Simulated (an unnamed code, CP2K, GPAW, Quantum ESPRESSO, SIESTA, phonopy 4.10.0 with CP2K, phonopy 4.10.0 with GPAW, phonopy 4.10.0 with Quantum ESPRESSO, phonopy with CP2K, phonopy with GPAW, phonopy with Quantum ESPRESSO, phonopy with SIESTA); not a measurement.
# AgSnI3 (Pm-3m): modes at Γ in several programs

Wanted: relaxed cell and Γ modes of AgSnI3 (Pm-3m), from more than one program.

Program: Quantum ESPRESSO 7.5. Level of theory: DFT LDA, scalar-relativistic, plane waves, JTH PAW pseudopotentials (first level). Results are calculated unless marked as measured.

This is a report of a sequence of runs, with most program output left out.

The structure was built from a prototype and need not be the compound's stable phase.

**1. The starting structure**

Symmetry: Pm-3m, No. 221, cubic system. The conventional cell has a = 6.468 Å, b = 6.468 Å, c = 6.468 Å, α = 90.00°, β = 90.00°, γ = 90.00°. Ag has 12 I at 4.57 Å nearest. Sn has 6 I at 3.23 Å nearest. I has 2 Sn at 3.23 Å nearest. Farther neighbours and most contacts between anions are not listed.

Coordinates:

```cif
data_structure
_symmetry_space_group_name_H-M 'P 1'
_symmetry_Int_Tables_number 1
_cell_length_a 6.4680
_cell_length_b 6.4680
_cell_length_c 6.4680
_cell_angle_alpha 90.000
_cell_angle_beta 90.000
_cell_angle_gamma 90.000
_cell_volume 270.59
loop_
_atom_site_label
_atom_site_type_symbol
_atom_site_fract_x
_atom_site_fract_y
_atom_site_fract_z
_atom_site_occupancy
Ag1 Ag 0.00000 0.00000 0.00000 1
Sn2 Sn 0.50000 0.50000 0.50000 1
I3 I 0.50000 0.50000 0.00000 1
I4 I 0.50000 0.00000 0.50000 1
I5 I 0.00000 0.50000 0.50000 1
```

**2. A first look**

A cheap run with smearing and empty bands tells whether the crystal has a gap, which sets the smearing width and the k meshes later on.

This step: DFT LDA, scalar-relativistic, plane waves, PAW; PAW set soft_1 (unnamed code).

input.yaml

```yaml
crystal:
  lattice:
    - [6.468, 0.0, 0.0]
    - [0.0, 6.468, 0.0]
    - [0.0, 0.0, 6.468]
  atoms:
    - { symbol: Ag, position: [0.0, 0.0, 0.0] }
    - { symbol: Sn, position: [0.5, 0.5, 0.5] }
    - { symbol: I, position: [0.5, 0.5, 0.0] }
    - { symbol: I, position: [0.5, 0.0, 0.5] }
    - { symbol: I, position: [0.0, 0.5, 0.5] }
kpoints:
  mp_grid: { grid: [4, 4, 4] }
hamiltonian:
  xc: lda
  pseudopotentials: { kind: paw, paw: { folder: soft_1 }, xc_functional: pbe }
scf:
  occupations: { method: gaussian, width: 0.1 }
output:
  forces: true
  stress: true
  eigenvalues: true
```

Started as:

```console
$ dft run input.yaml --threads 4 --pin off --max-ram 9216MiB --backend cpu --events-out ev --progress --plain --runs-dir out
```

Wall time 2.4 s (4 threads of Arm Neoverse V1, shared host); peak memory 0.63 GiB.

Numbers from this step:

* pressure: -3.309 GPa
* volume per atom: 54.12 Å³
* gap on the k-mesh: 0 eV

No gap opens on this mesh, so smearing is kept; the start stands at -3.3 GPa.

**3. Relaxing the cell, Quantum ESPRESSO LDA**

A level has its own equilibrium cell, which is sought here; levels that aren't relaxed below take the first one's cell. Plane waves with JTH PAW potentials: the basis doesn't move with the atoms and converges with the cutoff.

This step: DFT LDA, scalar-relativistic, plane waves, JTH PAW pseudopotentials (Quantum ESPRESSO 7.5).

relax.py

```python
import os
import numpy as np
from ase.io import read, write
from ase.calculators.espresso import Espresso, EspressoProfile
from ase.constraints import FixSymmetry
from ase.optimize import BFGS
from ase.filters import FrechetCellFilter

def calculator(label):
    return Espresso(profile=EspressoProfile(command='mpirun -n 4 pw.x -nk 4', pseudo_dir=os.path.abspath('pseudo')), directory=label,
                    pseudopotentials={'Ag': 'Ag.upf', 'Sn': 'Sn.upf', 'I': 'I.upf'}, kpts=(6, 6, 6),
                    input_data=dict(ecutwfc=54.0, ecutrho=270.0, occupations='smearing', smearing='fd', degauss=0.00735, conv_thr=1e-10,
                                    mixing_beta=0.7, electron_maxstep=200, tprnfor=True, tstress=True))

atoms = read('POSCAR')
atoms.set_constraint(FixSymmetry(atoms, symprec=1e-3))
atoms.calc = calculator('relax')
opt = BFGS(FrechetCellFilter(atoms), trajectory='relax.traj')
if not opt.run(fmax=0.002, steps=80):
    raise RuntimeError('relaxation not converged')
print('cell', atoms.cell.cellpar().round(4), 'volume per atom', round(atoms.get_volume() / len(atoms), 4))
```

POSCAR

```
Ag Sn I 
 1.0000000000000000
     6.4680000000000000    0.0000000000000000    0.0000000000000000
     0.0000000000000000    6.4680000000000000    0.0000000000000000
     0.0000000000000000    0.0000000000000000    6.4680000000000000
 Ag  Sn  I  
   1   1   3
Direct
  0.0000000000000000  0.0000000000000000  0.0000000000000000
  0.5000000000000000  0.5000000000000000  0.5000000000000000
  0.5000000000000000  0.5000000000000000  0.0000000000000000
  0.5000000000000000  0.0000000000000000  0.5000000000000000
  0.0000000000000000  0.5000000000000000  0.5000000000000000
```

Started as:

```console
$ python relax.py
```

Relaxation path:

```tsv
step	energy less that of the first step (eV)	volume (Å³)
1	0.0000	270.59
2	-0.0568	267.90
3	-0.6386	237.60
4	-0.9742	210.74
5	-1.0107	195.21
6	-1.0168	198.90
7	-1.0167	198.62
```

```tsv
conventional cell, symmetrised	before	after	change
a (Å)	6.468	5.835	-9.8 %
b (Å)	6.468	5.835	-9.8 %
c (Å)	6.468	5.835	-9.8 %
volume (Å³/atom)	54.12	39.72	-26.6 %
```

The relaxed structure:

```xyz
5
Lattice="5.8346 0.0000 0.0000 0.0000 5.8346 0.0000 0.0000 0.0000 5.8346" Properties=species:S:1:pos:R:3 pbc="T T T"
Ag    0.0000    0.0000    0.0000
Sn    2.9173    2.9173    2.9173
I     2.9173    2.9173    0.0000
I     2.9173    0.0000    2.9173
I     0.0000    2.9173    2.9173
```

Numbers from this step:

```
volume per atom : 39.72 Å³
```

The cutoff is raised for this step, since the stress converges more slowly than the forces and a low one would shrink the cell.

**4. Forces on displaced atoms, Quantum ESPRESSO LDA (own cell)**

At the zone centre all cells move alike, so single atoms of the unit cell are moved, by 0.01 Å along the few directions that symmetry leaves unlike.

forces.py

```python
import os
import numpy as np
from ase.io import read, write
from ase.calculators.espresso import Espresso, EspressoProfile
from glob import glob

def calculator(label):
    return Espresso(profile=EspressoProfile(command='mpirun -n 4 pw.x -nk 4', pseudo_dir=os.path.abspath('pseudo')), directory=label,
                    pseudopotentials={'Ag': 'Ag.upf', 'Sn': 'Sn.upf', 'I': 'I.upf'}, kpts=(6, 6, 6),
                    input_data=dict(ecutwfc=40.0, ecutrho=200.0, occupations='smearing', smearing='fd', degauss=0.00735, conv_thr=1e-10,
                                    mixing_beta=0.7, electron_maxstep=200, tprnfor=True, tstress=False))

forces = []
for name in sorted(glob('POSCAR-*')):
    atoms = read(name, format='vasp')
    atoms.calc = calculator(name.replace('POSCAR', 'disp'))
    forces.append(atoms.get_forces())
    print(name, 'energy', round(atoms.get_potential_energy(), 6), 'eV  largest force', round(float(abs(forces[-1]).max()), 5), 'eV/A', flush=True)
np.save('forces.npy', np.array(forces))
```

POSCAR

```
Ag Sn I 
 1.0000000000000000
     5.8345682000000005    0.0000000000000000    0.0000000000000000
     0.0000000000000000    5.8345682000000005    0.0000000000000000
     0.0000000000000000    0.0000000000000000    5.8345682000000005
 Ag  Sn  I  
   1   1   3
Direct
  0.0000000000000000  0.0000000000000000  0.0000000000000000
  0.5000000000000000  0.5000000000000000  0.5000000000000000
  0.5000000000000000  0.5000000000000000  0.0000000000000000
  0.5000000000000000  0.0000000000000000  0.5000000000000000
  0.0000000000000000  0.5000000000000000  0.5000000000000000
```

displace.py

```python
import phonopy
from phonopy.interface.calculator import read_crystal_structure, write_supercells_with_displacements

cell, info = read_crystal_structure('POSCAR', interface_mode='vasp')
ph = phonopy.Phonopy(cell, supercell_matrix=[1, 1, 1], primitive_matrix='P')
ph.generate_displacements(distance=0.01)
write_supercells_with_displacements('vasp', ph.supercell, ph.supercells_with_displacements)
ph.save('phonopy_disp.yaml')
print(len(ph.supercells_with_displacements), 'displaced supercells of', len(ph.supercell), 'atoms')
```

Started as:

```console
$ python displace.py
$ python forces.py
```

The largest force components lie between 0.011 and 0.034 eV/Å. The forces are taken at 40 Ry, well under the cutoff of the relaxation, so they carry a larger basis error.

**5. From forces to phonons, Quantum ESPRESSO LDA (own cell)**

Forces over shifts give the constants, symmetry fills in the rest, and the drift of the forces is removed so that the acoustic modes vanish at Γ.

phonons.py

```python
import numpy as np
import phonopy

ph = phonopy.load('phonopy_disp.yaml', produce_fc=False, is_nac=False)
f = np.load('forces.npy')
ph.forces = f - f.mean(axis=1, keepdims=True)
ph.produce_force_constants()
ph.symmetrize_force_constants()
ph.run_qpoints([[0, 0, 0]])
print('THz', np.round(ph.qpoints.frequencies[0], 3))
ph.set_irreps([0, 0, 0], degeneracy_tolerance=0.05)
ph.show_irreps()
```

Started as:

```console
$ python phonons.py
```

Numbers from this step:

* highest optical zone-centre mode (no LO-TO term): 125.9 cm⁻¹
* lowest optical zone-centre mode: -61.02 cm⁻¹

No LO-TO term; unit eigenvectors of the mass-weighted matrix. The modes at Γ (shares of kinetic energy by element, %) (negative means imaginary):

```tsv
mode	frequency (cm⁻¹)	symmetry	Ag %	Sn %	I %
1	-61.0	T1u	74	0	26
2	-61.0	T1u	74	0	26
3	-61.0	T1u	74	0	26
4	-26.7	T2u	0	0	100
5	-26.7	T2u	0	0	100
6	-26.7	T2u	0	0	100
7	0.0	T1u	18	20	63
8	0.0	T1u	18	20	63
9	0.0	T1u	18	20	63
10	18.8	T1u	8	50	42
11	18.8	T1u	8	50	42
12	18.8	T1u	8	50	42
13	125.9	T1u	0	31	69
14	125.9	T1u	0	31	69
15	125.9	T1u	0	31	69
```

Displacements in mode 3 (-61.0 cm⁻¹), the largest set to 1:
```
Ag1  0.00 -0.50  1.00
Sn2  0.00 -0.01  0.02
I3   0.00  0.19 -0.11
I4   0.00  0.06 -0.38
I5   0.00  0.19 -0.38
```

Displacements in mode 10 (18.8 cm⁻¹), the largest set to 1:
```
Ag1  0.07  0.00 -0.43
Sn2 -0.16  0.00  1.00
I3   0.09  0.00  0.49
I4   0.09  0.00 -0.53
I5  -0.08  0.00 -0.53
```

The lowest optical mode at Γ is imaginary, 61i cm⁻¹.

**6. Displaced cells, GPAW LDA**

Plane waves don't move with the atoms and converge with the cutoff; the PAW setups add fixed atomic parts.

This step: DFT LDA, scalar-relativistic, plane waves, GPAW PAW setups (GPAW 26.7.0).

forces.py

```python
import os
import numpy as np
from ase.io import read, write
from gpaw import GPAW, PW, FermiDirac
from glob import glob
from ase.parallel import parprint, world

def calculator(label):
    return GPAW(mode=PW(600), xc='LDA', kpts={'size': (6, 6, 6), 'gamma': True}, occupations=FermiDirac(0.1),
                convergence={'forces': 1e-4, 'density': 1e-7}, maxiter=200, txt=label + '.txt')

forces = []
for name in sorted(glob('POSCAR-*')):
    atoms = read(name, format='vasp')
    atoms.calc = calculator(name.replace('POSCAR', 'disp'))
    forces.append(atoms.get_forces())
    parprint(name, 'energy', round(atoms.get_potential_energy(), 6), 'eV  largest force', round(float(abs(forces[-1]).max()), 5), 'eV/A', flush=True)
if world.rank == 0:
    np.save('forces.npy', np.array(forces))
```

POSCAR is that of step 4.

displace.py is that of step 4.

Started as:

```console
$ python displace.py
$ mpirun -n 4 gpaw python forces.py
```

Worked out from the results:

| Quantity | Value |
| --- | --- |
| net force left over, by displaced cell | 0, 0, 0 eV/Å |

The largest force components lie between 0.011 and 0.034 eV/Å.

**7. From forces to phonons, GPAW LDA**

phonons.py is that of step 5.

Started as:

```console
$ python phonons.py
```

Numbers from this step:

- highest optical zone-centre mode (no LO-TO term): 125.6 cm⁻¹
- lowest optical zone-centre mode: -60.84 cm⁻¹

No LO-TO term; unit eigenvectors of the mass-weighted matrix. The modes at Γ (shares of kinetic energy by element, %) (negative means imaginary):

```tsv
mode	frequency (cm⁻¹)	symmetry	Ag %	Sn %	I %
1	-60.8	T1u	74	0	26
2	-60.8	T1u	74	0	26
3	-60.8	T1u	74	0	26
4	-25.8	T2u	0	0	100
5	-25.8	T2u	0	0	100
6	-25.8	T2u	0	0	100
7	0.0	T1u	18	20	63
8	0.0	T1u	18	20	63
9	0.0	T1u	18	20	63
10	20.8	T1u	8	50	42
11	20.8	T1u	8	50	42
12	20.8	T1u	8	50	42
13	125.6	T1u	0	31	69
14	125.6	T1u	0	31	69
15	125.6	T1u	0	31	69
```

The highest optical mode goes from 125.9 cm⁻¹ in the first level to 125.6 cm⁻¹ in the same cell.

**8. The two compared: Quantum ESPRESSO LDA JTH PAW 40 (own cell) and GPAW LDA 600**

Modes are matched by rank at each shared wavevector, so modes of unlike symmetry can be paired where their order differs.

Numbers from this step:

```yaml
root_mean_square_difference: 1.09 cm⁻¹
largest_difference: 1.95 cm⁻¹
```

Mode numbers are those of the first run; the acoustic modes at Γ are left out. Frequencies side by side, by row:

```tsv
q (reciprocal lattice)	mode	Quantum ESPRESSO LDA JTH PAW 40 (own cell) (cm⁻¹)	GPAW LDA 600 (cm⁻¹)
0 0 0	1	-61.02	-60.84
0 0 0	2	-61.02	-60.84
0 0 0	3	-61.02	-60.84
0 0 0	4	-26.66	-25.77
0 0 0	5	-26.66	-25.77
0 0 0	6	-26.66	-25.77
0 0 0	10	18.82	20.77
0 0 0	11	18.82	20.77
0 0 0	12	18.82	20.77
0 0 0	13	125.9	125.6
0 0 0	14	125.9	125.6
0 0 0	15	125.9	125.6
```

The largest difference on the solved modes is 1.95 cm⁻¹, 1.5 % of the first level's highest frequency.

**9. Displaced cells, CP2K LDA DZVP-MOLOPT-SR-GTH**

Gaussian orbitals (DZVP-MOLOPT-SR-GTH) carry the states and a plane-wave grid the density; both limit the forces.

This step: DFT LDA, Gaussian and plane waves, DZVP-MOLOPT-SR-GTH basis, GTH pseudopotentials (CP2K 2026.2).

forces.py

```python
import os
import numpy as np
from ase.io import read, write
from ase.units import Rydberg
from ase.calculators.cp2k import CP2K
from glob import glob

INP = '''&FORCE_EVAL
 &DFT
  &XC
   &XC_FUNCTIONAL PADE
   &END
  &END
  &MGRID
   REL_CUTOFF 60
  &END
  &QS
   EPS_DEFAULT 1E-12
  &END
  &KPOINTS
   SCHEME MONKHORST-PACK 6 6 6
   GAMMA_CENTERED T
  &END
  &SCF
   EPS_SCF 2E-8
   SCF_GUESS ATOMIC
   ADDED_MOS 10
   &DIAGONALIZATION
   &END
   &MIXING
    METHOD BROYDEN_MIXING
    ALPHA 0.2
    NBUFFER 10
   &END
   &SMEAR
    METHOD FERMI_DIRAC
    ELECTRONIC_TEMPERATURE 1160
   &END
  &END
 &END
&END'''

def calculator(label):
    return CP2K(command='mpirun -n 4 cp2k.psmp -s', label=label, xc=None, basis_set='DZVP-MOLOPT-SR-GTH', basis_set_file='BASIS_MOLOPT',
                potential_file='GTH_POTENTIALS', pseudo_potential='GTH-PADE', cutoff=800 * Rydberg, max_scf=200,
                stress_tensor=False, print_level='MEDIUM', inp=INP)

forces = []
for name in sorted(glob('POSCAR-*')):
    atoms = read(name, format='vasp')
    atoms.calc = calculator(name.replace('POSCAR', 'disp'))
    forces.append(atoms.get_forces())
    print(name, 'energy', round(atoms.get_potential_energy(), 6), 'eV  largest force', round(float(abs(forces[-1]).max()), 5), 'eV/A', flush=True)
    atoms.calc.close()
np.save('forces.npy', np.array(forces))
```

POSCAR is that of step 6.

displace.py is that of step 6.

Started as:

```console
$ python displace.py
$ python forces.py
```

Numbers from this step:

```
net force left over, by displaced cell : 1.00e-5, 0, 0 eV/Å
```

The largest force components lie between 0.012 and 0.034 eV/Å.

**10. Force constants by phonopy, CP2K LDA DZVP-MOLOPT-SR-GTH**

phonons.py is that of step 7.

Started as:

```console
$ python phonons.py
```

Numbers from this step:

```yaml
highest_optical_zone_centre_mode_no_lo_to_term: 122.8 cm⁻¹
lowest_optical_zone_centre_mode: -63.68 cm⁻¹
```

No LO-TO term; unit eigenvectors of the mass-weighted matrix. The modes at Γ (shares of kinetic energy by element, %) (negative means imaginary):

```tsv
mode	frequency (cm⁻¹)	symmetry	Ag %	Sn %	I %
1	-63.7	T1u	71	0	28
2	-63.7	T1u	71	0	28
3	-63.7	T1u	71	0	28
4	-31.2	T2u	0	0	100
5	-31.2	T2u	0	0	100
6	-31.2	T2u	0	0	100
7	-12.0	T1u	11	54	35
8	-12.0	T1u	11	54	35
9	-12.0	T1u	11	54	35
10	0.0	T1u	18	20	63
11	0.0	T1u	18	20	63
12	0.0	T1u	18	20	63
13	122.8	T1u	0	26	74
14	122.8	T1u	0	26	74
15	122.8	T1u	0	26	74
```

The highest optical mode goes from 126 cm⁻¹ in the first level to 123 cm⁻¹ in the same cell.

**11. The two compared: Quantum ESPRESSO LDA JTH PAW 40 (own cell) and CP2K LDA DZVP-MOLOPT-SR-GTH 800**

Numbers from this step:

```
root-mean-square difference : 15.7 cm⁻¹
largest difference          : 30.8 cm⁻¹
```

Optical modes, paired by symmetry label. Frequencies side by side, by row:

```tsv
q (reciprocal lattice)	mode	Quantum ESPRESSO LDA JTH PAW 40 (own cell) (cm⁻¹)	CP2K LDA DZVP-MOLOPT-SR-GTH 800 (cm⁻¹)
0 0 0	1	-61.02	-63.68
0 0 0	2	-61.02	-63.68
0 0 0	3	-61.02	-63.68
0 0 0	4	-26.66	-31.22
0 0 0	5	-26.66	-31.22
0 0 0	6	-26.66	-31.22
0 0 0	10	18.82	-11.98
0 0 0	11	18.82	-11.98
0 0 0	12	18.82	-11.98
0 0 0	13	125.9	122.8
0 0 0	14	125.9	122.8
0 0 0	15	125.9	122.8
```

The largest difference on the solved modes is 30.8 cm⁻¹, 24 % of the first level's highest frequency, on a mode that goes from 19 to 12i cm⁻¹.

(Part 1 of 2 ends here.)

[Host names and launcher messages were left out of these logs when they were recorded.]

[Logs are printed without paths, hosts, clocks, repeated set-up lines and the standing remarks that a program may print on its own settings, such as how far it seeks lower states.]

[Hosts, paths, dates, database ids (printed as entryN), source tags and the programs' standing remarks are cut or masked in the printed files.]
